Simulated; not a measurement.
# Calculated records

### Zn in Cu(111), 2x2: scattering by a point defect

The cell holds 44 atoms: 43 Cu and 1 Zn. Cell: a = 5.112 Å, b = 5.112 Å, c = 23.005 Å, α = 86.8°, β = 93.2°, γ = 120.0°. It derives from Cu. Regions: lead, 24 atoms (24 Cu); scattering region, 20 atoms (19 Cu and 1 Zn). The structure is stacked along c, and the current runs across the ab planes.

| Item | Value |
| --- | --- |
| method | plane-wave DFT, PBE, PAW files; relaxation with the lead's layers held; PAW set soft_1 (and 2 further levels or steps) |
| program | unnamed code |
| settings of one run | cutoff 420 eV, 5×5×1 k-mesh, Fermi-Dirac occupations, smearing width 0.1 eV, face Cu(111), defect Zn, site substitutional, lateral cell 2x2, PAW set soft 1 |
| cost | 3 runs, 14 min in all on 4 threads of Intel Xeon Platinum 8259CL at 2.50GHz (Skylake/Cascade Lake), shared host (the runs of this entry) |
| notes | This run has no spin polarisation although its electron count is odd. |
| share of channels that pass, rigid | 0.973 |
| area resistance, rigid | 0.0261 fΩ m² |
| resistivity per at.% from the area resistance, times 3/4, rigid | 0.376 µΩ cm |
| share of channels that pass, relaxed | 0.963 |
| area resistance, relaxed | 0.0347 fΩ m² |
| resistivity per at.% from the area resistance, times 3/4, relaxed | 0.499 µΩ cm |

The plane of defects adds 0.035 fΩ m². Scaled to one atomic per cent that is 0.67 µΩ cm as it stands and 0.50 with the factor 3/4 for isotropic scattering on a spherical Fermi surface. These are rough estimates of the dilute value, not bounds. One Zn in each 2x2 cell reflects 3.7 % of the lead's channels.

[Hosts, paths, dates, database ids (printed as entryN), source tags and the programs' standing remarks are cut or masked in the printed files.]
